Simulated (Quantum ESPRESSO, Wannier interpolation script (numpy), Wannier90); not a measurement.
# 2H PtTe2 monolayer: spin Hall conductivity from Wannier functions, part 3 of 3

Aim: the intrinsic spin Hall conductivity of 2H PtTe2 monolayer and its change with filling.

Quantum ESPRESSO and Wannier90; PBE, plane waves, spinors with spin–orbit coupling; Wannier interpolation.

So far. Step 3 (Relaxation): Over 12 geometries the lattice constant goes from 3.763 to 3.885 Å and the thickness between the outer atoms from 3.31 to 3.12 Å; the total force ends at 0.0063 eV/Å. Step 4 (The state with spin–orbit coupling): The run, held to time reversal, converged; its Fermi energy lies at 2.06 eV on this program's zero.

## 10. Berry-phase sums

Level of this step: Wannier interpolation of PBE plane-wave DFT on spinors with spin-orbit coupling, PseudoDojo norm-conserving fully relativistic potentials; rigid bands, intrinsic parts (Wannier interpolation script (numpy)).

The spin Berry curvature peaks sharply where spin–orbit coupling splits states near the Fermi energy, so the sum is repeated on finer meshes, and a temperature smooths the occupation step.

A script takes Wannier90's subspace and gauge as they are, with no iterations of its own, and reads the exact spin matrices. Pairs of states closer than 0.02 eV are damped in the spin and orbital sums (the key broadening serves the optics alone). Meshes are rounded to multiples of the Wannier mesh, and the results are averaged over the point group, which imposes its zeros and equalities. The cell holds 16.6 Å along the normal, vacuum included. Logs give S/cm of that cell; tables and results give the sheet's conductance, and components with a current or field along the normal have no meaning.

berry.in

```
seed = w
model = wannier90
reduce_mesh = true
fermi_energy = 2.05605
temperature = 300
threads = 4
electrons = 22
meshes = 48 48 1  104 104 1  156 156 1
outer_window = -11.63 18.52
frozen_window = -11.63 4.0
broadening = 0.1
plane = -0.5 -0.5 -0.0  1 0 0  0 1 0
plane_points = 61
node_window = 0.2
node_mesh = 14
filled_bands = 22
```

Run with:

```
> python berry.py berry.in
```

Output:

```text
Wannier interpolation of Berry-phase quantities

 bands 94, functions 28, k-points 16 (4 4 1), neighbours 8
 states in the outer window: 82 to 92; frozen: 26 to 26
 subspace: Omega_I = 36.7657 A^2 [...]; least singular value of the projections 4.05e-01; [...]; share on the trial orbitals 0.9488
 total spread 50.0807 A^2
   n      centre (A)                     spread (A^2)
   1    0.0000    0.0000    8.2750     1.9831
   2    0.0000    0.0000    8.2750     1.9831
   3    0.0000    0.0000    8.2750     1.0749
   4    0.0000    0.0000    8.2750     1.0749
   5    0.0000   -0.0056    8.2750     1.0572
   6    0.0000   -0.0056    8.2750     1.0572
[...]
sums are averaged over 24 operations of the point group (12 with time reversal)
 Fermi level of the model for 22 electrons at 300 K: 2.1713 eV (+115 meV from the typed one)
 model ready after 1 s

 anomalous Hall conductivity at the Fermi level (S/cm)
   mesh            T = 0: yz          zx          xy    |  T: yz          zx          xy       seconds   points summed
   48   48    1          0.0         0.0         0.0  |         0.0         0.0         0.0       0.8      2304
  104  104    1          0.0         0.0         0.0  |         0.0         0.0         0.0       0.4      1120
  156  156    1          0.0         0.0         0.0  |         0.0         0.0         0.0       0.8      2352
 mesh 48 48 1: spin Hall z:xy x:yz y:zx     -14.6     -15.0      64.7; orbital     781.9    -168.4     183.4; Nernst   0.000   0.000   0.000
 mesh 104 104 1: spin Hall z:xy x:yz y:zx      -9.0     -15.1      65.1; orbital     779.4    -168.4     183.5; Nernst   0.000   0.000   0.000
 mesh 156 156 1: spin Hall z:xy x:yz y:zx      -9.2     -15.3      65.1; orbital     779.1    -168.5     183.5; Nernst   0.000   0.000   0.000
 largest part removed by the averaging on the shifted mesh 48 48 1 (noise of model and mesh): ahc 1, shc 11, ohc 4

 at the Fermi level, T = 300 K: states below 22.000, density of states 3.242 /eV a cell
[...]
plasma energies xx yy zz (eV):    2.613    2.613    0.000
[...]
spin Hall conductivity ((hbar/e) S/cm); rows current, columns field
   x         0.0        0.0        0.0
             0.0        0.0      -15.3
             0.0      -65.1        0.0
   y         0.0        0.0       15.3
             0.0        0.0        0.0
            65.1        0.0        0.0
   z         0.0       -9.2        0.0
             9.2        0.0        0.0
             0.0        0.0        0.0
 orbital (atom-centred) Hall conductivity ((hbar/e) S/cm); rows current, columns field
   x         0.0        0.0        0.0
             0.0        0.0     -168.5
             0.0     -183.5        0.0
   y         0.0        0.0      168.5
             0.0        0.0        0.0
           183.5        0.0        0.0
   z         0.0      779.1        0.0
          -779.1        0.0        0.0
             0.0        0.0        0.0
[...]
curvature map on 61 x 61 points: largest |Omega| x y z (A^2)        0.0        0.0      127.4

 touching points of neighbouring bands within 0.2 eV: 5 found (1 s; the search isn't exhaustive)
    k (fractional)              lower band  E-EF (eV)  Chern number
  -0.2815  -0.2583   0.0000       23       0.028 line or unresolved
   0.2944   0.2460   0.0000       23       0.046 line or unresolved
   0.2460   0.2944   0.0000       23       0.046 line or unresolved
  -0.2825  -0.4602   0.0000       23       0.029 line or unresolved
  -0.4602  -0.2824   0.0000       23       0.029 line or unresolved

 hybrid Wannier centres of the lowest 22 bands of the model
   normal  place   least direct gap (eV)   Z2
   b3      0.0          0.156                  1

 done after 5 s
```

It took 5.3 s on 4 threads of Arm Neoverse V2, shared host; peak memory 0.15 GiB; 11 s of CPU time.

Counting electrons on the dense mesh moves the Fermi energy by +115 meV from the typed one; the mesh and smearing of the self-consistent run and the miss of the model all enter. All sums of the script use the moved value.

The model follows the run's bands within 1.5 eV of the Fermi energy to 32 meV r.m.s. and 122 meV at worst, inside the 50 and 400 meV that were set as limits.

On the meshes from coarse to fine the spin Hall component z:xy at 300 K reads -0.062, -0.038 and -0.039 (hbar/e) e²/h. The value is small, and the last step changes it by about 8.5e-4.

Table of hybrid Wannier centre by k along the second vector; 7 of 22 lines; values in fraction of the first vector:

```csv
k along the second vector,1,2,3,4,5,6,7
0.00,0.009,0.009,0.036,0.036,0.077,0.077,0.241
0.05,0.025,0.035,0.037,0.075,0.081,0.199,0.252
0.10,0.019,0.032,0.052,0.085,0.091,0.119,0.211
0.15,0.00900,0.0220,0.0600,0.0830,0.110,0.114,0.187
0.20,0.001,0.008,0.014,0.064,0.073,0.137,0.141
0.25,0.001,0.005,0.009,0.069,0.069,0.167,0.175
0.30,0.001,0.001,0.006,0.007,0.07,0.072,0.191
0.35,0,0.001,0.006,0.007,0.071,0.073,0.21
0.40,0,0,0.007,0.007,0.072,0.074,0.221
0.45,0,0.007,0.007,0.073,0.074,0.227,0.227
0.50,0.007,0.007,0.073,0.073,0.229,0.229,0.237
0.55,0,0.007,0.007,0.073,0.074,0.227,0.227
0.60,0,0,0.00700,0.007,0.072,0.074,0.221
0.65,0,0.001,0.006,0.007,0.071,0.073,0.21
0.70,1.0e-3,0.001,0.00600,0.007,0.07,0.072,0.191
0.75,0.001,0.005,0.009,0.069,0.069,0.167,0.175
0.80,0.001,0.008,0.014,0.064,0.073,0.137,0.141
0.85,0.00900,0.0220,0.0600,0.0830,0.110,0.114,0.187
0.90,0.019,0.032,0.052,0.085,0.091,0.119,0.211
0.95,0.0250,0.035,0.0370,0.075,0.0810,0.199,0.252
1.00,0.009,0.009,0.036,0.036,0.077,0.077,0.241
```

The flow of the hybrid Wannier centres of the lowest 22 bands gives Z₂ = 1; the Fermi energy cuts bands, so no quantised response follows.

T = 300 K, mesh [156, 156, 1]. Table of spin Hall conductivity, z:xy by shift of the Fermi energy, zero at the neutral filling:

shift of the Fermi energy (eV), spin Hall conductivity, z:xy ((hbar/e) e²/h) and a bar from the least value:
```
    -1.50       0.35 #######
    -1.40       0.25 ######
    -1.35       0.20 #####
    -1.25       0.05 ####
    -1.20      -0.02 ###
    -1.10      -0.16 #
    -1.00      -0.25 
    -0.95      -0.25 
    -0.85      -0.12 ##
    -0.75       0.01 ###
    -0.70       0.05 ####
    -0.60       0.10 ####
    -0.55       0.12 ####
    -0.45       0.16 #####
    -0.35       0.21 ######
    -0.30       0.21 ######
    -0.20       0.16 #####
    -0.10       0.04 ####
    -0.05      -0.01 ###
     0.00      -0.04 ###
     0.05      -0.02 ###
     0.10       0.03 ###
     0.20       0.29 #######
     0.30       1.10 ################
     0.35       1.38 ####################
     0.45       1.66 #######################
     0.55       1.80 #########################
     0.60       1.84 #########################
     0.70       1.85 #########################
     0.75       1.85 #########################
     0.85       1.96 ###########################
     0.95       2.16 #############################
     1.00       2.24 ##############################
     1.10       2.20 ##############################
     1.20       0.51 #########
     1.25       0.05 ####
     1.35      -0.04 ###
     1.40      -0.04 ###
     1.50      -0.04 ###
```

Sign(Ω) log10(1 + |Ω|/Å²), Ω along z of the filled states over k along [1.0, 0.0, 0.0] and k along [0.0, 1.0, 0.0].

Values, 12 rows by 16 columns, each cell a mean:
```
-0.05  0.22  0.41  0.60  0.68  0.54  0.35  0.15 -0.16 -0.36 -0.51 -0.66 -0.68 -0.57 -0.42 -0.25
-0.35 -0.12  0.10  0.22  0.23  0.21  0.17  0.09 -0.13 -0.35 -0.51 -0.61 -0.72 -0.69 -0.58 -0.47
-0.60 -0.37 -0.03 -0.02 -0.03  0.06  0.15 -0.08  0.03 -0.22 -0.54 -0.67 -0.71 -0.74 -0.69 -0.66
-0.67 -0.49  0.07 -0.07 -0.14  0.28  0.02  0.10 -0.20 -0.10 -0.13 -0.57 -0.66 -0.61 -0.59 -0.64
-0.45 -0.39  0.05 -0.21 -0.36  0.10  0.06 -0.01  0.05 -0.21 -0.21 -0.06 -0.38 -0.44 -0.43 -0.44
-0.19 -0.16  0.00  0.01 -0.29  0.09  0.17 -0.02  0.12  0.11 -0.16 -0.13  0.03 -0.14 -0.19 -0.20
 0.20  0.19  0.14 -0.03  0.13  0.16 -0.11 -0.12  0.02 -0.17 -0.09  0.29 -0.01  0.00  0.16  0.19
 0.44  0.43  0.44  0.38  0.06  0.21  0.21 -0.05  0.01 -0.06 -0.10  0.36  0.21 -0.05  0.39  0.45
 0.64  0.59  0.61  0.66  0.57  0.13  0.10  0.20 -0.10 -0.02 -0.28  0.14  0.07 -0.07  0.49  0.67
 0.66  0.69  0.74  0.71  0.67  0.54  0.22 -0.03  0.08 -0.15 -0.06  0.03  0.02  0.03  0.37  0.60
 0.47  0.58  0.69  0.72  0.61  0.51  0.35  0.13 -0.09 -0.17 -0.21 -0.23 -0.22 -0.10  0.12  0.35
 0.25  0.42  0.57  0.68  0.66  0.51  0.36  0.16 -0.15 -0.35 -0.54 -0.68 -0.60 -0.41 -0.22  0.05
```
Columns: k along [1.0, 0.0, 0.0] from -0.5 to 0.5; rows upwards: k along [0.0, 1.0, 0.0] from -0.5 to 0.5.

## 11. Results

| Property | Result |
| --- | --- |
| spin Hall conductivity z:xy (spin:current,field) at 300 K | -0.039 (hbar/e) e²/h |
| Wannier functions | 28, miss along the path 32 meV r.m.s. near the Fermi energy |
| Z₂ index of the sheet | 1 |

The spin Hall conductivity z:xy is -0.039 (hbar/e) e²/h. The flow of the hybrid Wannier centres of the lowest 22 bands gives Z₂ = 1; the Fermi energy cuts bands, so no quantised response follows. Semilocal functionals can invert narrow gaps falsely. The curvature on the map reaches about 127 Å². Only the intrinsic part is computed; wherever there are carriers, scattering adds side-jump and skew parts of either sign.

[Logs and program files are shortened in this print: banners, set-up blocks, solver, clock and traceback lines can be left out without a mark of their own.]

[Logs are printed without paths, hosts, clocks, repeated set-up lines and the standing remarks that a program may print on its own settings, such as how far it seeks lower states.]

[Hosts, paths, dates, database ids (printed as entryN), source tags and the programs' standing remarks are cut or masked in the printed files.]

[Where a cell is said to come from a database of computed structures, the database is the Materials Project.]

[Lattice constants of own cells that a recipe calls measured were typed without a cited source.]

[This study's Quantum ESPRESSO runs used version 7.5.]
